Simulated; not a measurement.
## What other settings do to the phonons of BeAlSiH (built on the sites of a database entry of SrAlSiH)

Wanted: the effect of changed and faulty phonon settings on BeAlSiH (built on the sites of a database entry of SrAlSiH).

Program: an electronic-structure code. Level of theory: DFT PBEsol, scalar-relativistic, plane waves, norm-conserving pseudopotentials. Results are calculated unless marked as measured.

This is a report of a sequence of runs, with most program output left out.

The structure was built from a prototype and need not be the compound's stable phase.

## (1) Set-up

It takes space group P3m1 (No. 156, trigonal). Conventional cell: a = 2.687 Å, b = 2.687 Å, c = 6.816 Å, α = 90.00°, β = 90.00°, γ = 120.00°. Be has 3 H at 1.68 Å and 3 Si at 2.44 Å nearest. Nearest to Al lie 1 H at 1.98 Å and 6 Al at 2.69 Å and 3 Si at 2.79 Å. Nearest to Si lie 3 Be at 2.44 Å and 6 Si at 2.69 Å and 3 Al at 2.79 Å. H has 3 Be at 1.68 Å and 1 Al at 1.98 Å nearest. Farther neighbours are not listed.

As a file:

```cif
data_structure
_symmetry_space_group_name_H-M 'P3m1'
_symmetry_Int_Tables_number 156
_cell_length_a 2.6875
_cell_length_b 2.6875
_cell_length_c 6.8163
_cell_angle_alpha 90.000
_cell_angle_beta 90.000
_cell_angle_gamma 120.000
_cell_volume 42.63
loop_
_atom_site_label
_atom_site_type_symbol
_atom_site_symmetry_multiplicity
_atom_site_Wyckoff_symbol
_atom_site_fract_x
_atom_site_fract_y
_atom_site_fract_z
_atom_site_occupancy
Be1 Be 1 a 0.00000 0.00000 0.98059 1
Al1 Al 1 c 0.66667 0.33333 0.36432 1
Si1 Si 1 b 0.33333 0.66667 0.70477 1
H1 H 1 c 0.66667 0.33333 0.07331 1
```

## (2) Modes at Γ

The cell comes from relaxations at this level that are not shown. The zone centre comes first: it holds the modes that light can see, as far as symmetry allows. No field response is asked, since the mesh shows no gap.

The input, input.yaml:

```yaml
crystal:
  lattice:
    - [2.6874628059, 2.3693e-06, 0.0]
    - [-1.3437334549, 2.327409877, 0.0]
    - [0.0, 0.0, 6.8162535877]
  atoms:
    - { symbol: Be, position: [0.0, 0.0, -0.0194070742] }
    - { symbol: Al, position: [0.6666666667, 0.3333333333, 0.3643232433] }
    - { symbol: Si, position: [0.3333333333, 0.6666666667, 0.7047720249] }
    - { symbol: H, position: [0.6666666667, 0.3333333333, 0.0733118061] }
kpoints:
  mp_grid: { grid: [15, 15, 6] }
hamiltonian:
  xc: pbesol
  pseudopotentials: { kind: nc }
scf:
  occupations: { method: methfessel_paxton, width: 0.15 }
output:
  eigenvalues: true
phonons:
  method: dfpt
```

Launch:

```bash
$ dft run input.yaml --threads 4 --pin off --max-ram 7168MiB --backend cpu --events-out ev --progress --plain --runs-dir out
```

It took 3.1 min on 4 threads of Arm Neoverse N1, shared host; peak memory 2.8 GiB; 12 min of CPU time.

This step gave:

```yaml
volume_per_atom: 10.66 Å³
gap_on_the_k_mesh: 0 eV
sum_rule_residual_before_enforcement: 2.24e-5 eV/Å²
point_group: 3m
highest_optical_mode_at_the_zone_centre_no_lo_to_term: 910.8 cm⁻¹
lowest_optical_zone_centre_mode: 88.81 cm⁻¹
```

Patterns of degenerate modes are one choice out of their space. Modes at Γ, with each element's share of the kinetic energy:

```
mode  frequency (cm⁻¹)  symmetry  Be %  Al %  Si %  H %
   1               0.0  acoustic    14    41    43    2
   2               0.0  acoustic    14    41    43    2
   3               0.0  acoustic    14    41    43    2
   4              88.8         E     7    58    35    0
   5              88.8         E     7    58    35    0
   6             195.1         E    75     0    22    3
   7             195.1         E    75     0    22    3
   8             217.2        A1    16    58    26    0
   9             388.8        A1    70     0    30    0
  10             761.9         E     5     0     0   95
  11             761.9         E     5     0     0   95
  12             910.8        A1     1     0     1   98
```

Displacements in mode 5 (88.8 cm⁻¹), the largest set to 1:
```
Be1  0.08 -0.60  0.00
Al2 -0.14  1.00  0.00
Si3  0.11 -0.76  0.00
H4   0.05 -0.36  0.00
```

Displacements in mode 9 (388.8 cm⁻¹), the largest set to 1:
```
Be1  0.00  0.00  1.00
Al2  0.00  0.00  0.05
Si3  0.00  0.00 -0.37
H4   0.00  0.00  0.10
```

Before it was imposed, the acoustic sum rule was missed by 2.2e-5 eV/Å². Small misses are needed for a sound result but don't prove that mesh and cutoff are converged. The lowest optical mode is real, 88.8 cm⁻¹.

## (3) Response at finite wavevector

The mesh has a single point along some directions, so zone-edge points there are not solved. Linear response on a 3×3×1 q mesh gives force constants as far as a supercell of that size would.

input.yaml: that of step 2 with these lines changed.

```diff
@@ -21 +21,9 @@
   method: dfpt
+  qmesh: [3, 3, 1]
+  temperatures: { t_max: 1000, t_step: 50 }
+  qpath:
+    path:
+      - [[0.0, 0.0, 0.0], [0.5, 0.0, 0.0], [0.33333333, 0.33333333, 0.0], [0.0, 0.0, 0.0], [0.0, 0.0, 0.5], [0.5, 0.0, 0.5], [0.33333333, 0.33333333, 0.5], [0.0, 0.0, 0.5]]
+      - [[0.5, 0.0, 0.5], [0.5, 0.0, 0.0]]
+      - [[0.33333333, 0.33333333, 0.5], [0.33333333, 0.33333333, 0.0]]
+    npoints: 10
```

Elapsed: 34 min, on 4 threads; peak memory 4.6 GiB.

This step gave:

| Property | Result |
| --- | --- |
| sum-rule residual before enforcement | 2.48e-5 eV/Å² |
| lowest mode on the q mesh (acoustic modes at Γ apart) | -80.3 cm⁻¹ |
| highest frequency at a solved wavevector (no LO-TO term at Γ) | 963.0 cm⁻¹ |

Frequencies (cm⁻¹) solved at each irreducible wavevector; negative means imaginary. Frequencies by wavevector, by row:

```
q in reciprocal lattice units  star  mode 1  mode 2  mode 3  mode 4  mode 10  mode 11  mode 12
                        0 0 0     1       0       0       0    88.8    761.9    761.9    910.8
                   0 0.3333 0     6    30.3    77.8     143   146.9    749.7    790.2    961.7
              0.3333 0.3333 0     2   -80.3    39.1   220.7   246.8    759.6    885.7      963
```

Symmetry leaves 3 wavevectors to solve. The lowest mode among them, the acoustic zeros apart, lies at q = (0.333, 0.333, 0) and is imaginary, 80.3i cm⁻¹, so the energy falls along it.

## (4) Test: one atom moved

The change under test: one atom moved. Away from rest the second derivatives are not those of a minimum. Against the base run the input also has no q mesh and a cap on SCF iterations.

The input, input.yaml:

```yaml
crystal:
  lattice:
    - [2.6874628059, 2.3693e-06, 0.0]
    - [-1.3437334549, 2.327409877, 0.0]
    - [0.0, 0.0, 6.8162535877]
  atoms:
    - { symbol: Be, position: [0.0297678387, -3.03e-08, -0.0194070742] }
    - { symbol: Al, position: [0.6666666667, 0.3333333333, 0.3643232433] }
    - { symbol: Si, position: [0.3333333333, 0.6666666667, 0.7047720249] }
    - { symbol: H, position: [0.6666666667, 0.3333333333, 0.0733118061] }
kpoints:
  mp_grid: { grid: [15, 15, 6] }
hamiltonian:
  xc: pbesol
  pseudopotentials: { kind: nc }
scf:
  occupations: { method: methfessel_paxton, width: 0.15 }
  max_iter: 70
output:
  eigenvalues: true
phonons:
  method: dfpt
```

The job ended after 7.4 min (4 threads; peak memory 4.7 GiB; 29 min of CPU time).

The run finished. A setting was moved off its sound value on purpose, so it serves as a test and not as the result.

The fault put into the input: an atom off its rest position.

## (5) Test: spin polarisation on

The change under test: spin polarisation on. A non-magnetic cell should fall back to the same result. Against the base run the input also has no q mesh and Gaussian smearing of 0.05 eV.

input.yaml: that of step 4 with these lines changed.

```diff
@@ -6,3 +6,3 @@
   atoms:
-    - { symbol: Be, position: [0.0297678387, -3.03e-08, -0.0194070742] }
+    - { symbol: Be, position: [0.0, 0.0, -0.0194070742], spin: 1.0 }
     - { symbol: Al, position: [0.6666666667, 0.3333333333, 0.3643232433] }
@@ -16,6 +16,8 @@
 scf:
-  occupations: { method: methfessel_paxton, width: 0.15 }
-  max_iter: 70
+  occupations: { method: gaussian, width: 0.05 }
 output:
   eigenvalues: true
+  populations: true
+magnetization:
+  spin_polarized: true
 phonons:
```

Wall time 5.8 min (4 threads); peak memory 3.7 GiB; 23 min of CPU time.

This step gave:

| Quantity | Value |
| --- | --- |
| sum-rule residual before enforcement | 6.17e-5 eV/Å² |
| highest optical mode at the zone centre (no LO-TO term) | 912.7 cm⁻¹ |
| lowest optical zone-centre mode | 89.62 cm⁻¹ |

Patterns of degenerate modes are one choice out of their space. Modes at Γ, with each element's share of the kinetic energy:

```
mode  frequency (cm⁻¹)  symmetry  Be %  Al %  Si %  H %
   1               0.0  acoustic    14    41    43    2
   2               0.0  acoustic    14    41    43    2
   3               0.0  acoustic    14    41    43    2
   4              89.6         E     7    58    34    0
   5              89.6         E     7    58    34    0
   6             196.5         E    74     0    22    3
   7             196.5         E    74     0    22    3
   8             225.2        A1    13    58    29    0
   9             399.5        A1    73     0    27    0
  10             776.7         E     5     0     0   95
  11             776.7         E     5     0     0   95
  12             912.7        A1     1     0     1   98
```

With spin polarisation on the modes at Γ move by up to 14.8 cm⁻¹.

## (6) Summary of results

```
highest optical mode at the zone centre (no LO-TO term), base                 : 911 cm⁻¹
lowest optical zone-centre mode, base                                         : 88.8 cm⁻¹
highest optical mode at the zone centre (no LO-TO term), spin polarisation on : 913 cm⁻¹
lowest optical zone-centre mode, spin polarisation on                         : 89.6 cm⁻¹
```

With one atom moved the lowest optical mode at Γ goes from 88.8 to 87.2 cm⁻¹ and the highest from 910.8 to 980.3 cm⁻¹, and the result is not to be trusted. With spin polarisation on the modes at Γ move by up to 14.8 cm⁻¹. The base run itself has imaginary modes: it ran to its end, but the structure is not a minimum. The q mesh is too sparse to interpolate, so only the solved wavevectors are given. With no gap, or one that is small against the smearing, the frequencies hang on the k mesh and the smearing, most of all near Kohn anomalies. A phonon run warned that its eigensolver left some bands unconverged in a pass. The starting cell was built on a prototype and not taken from a measurement, so the phase need not exist. These are harmonic frequencies at zero temperature: anharmonic shifts, linewidths and thermal expansion are left out.

[Logs are printed without paths, hosts, clocks, repeated set-up lines and the standing remarks that a program may print on its own settings, such as how far it seeks lower states.]

[Hosts, paths, dates, database ids (printed as entryN), source tags and the programs' standing remarks are cut or masked in the printed files.]
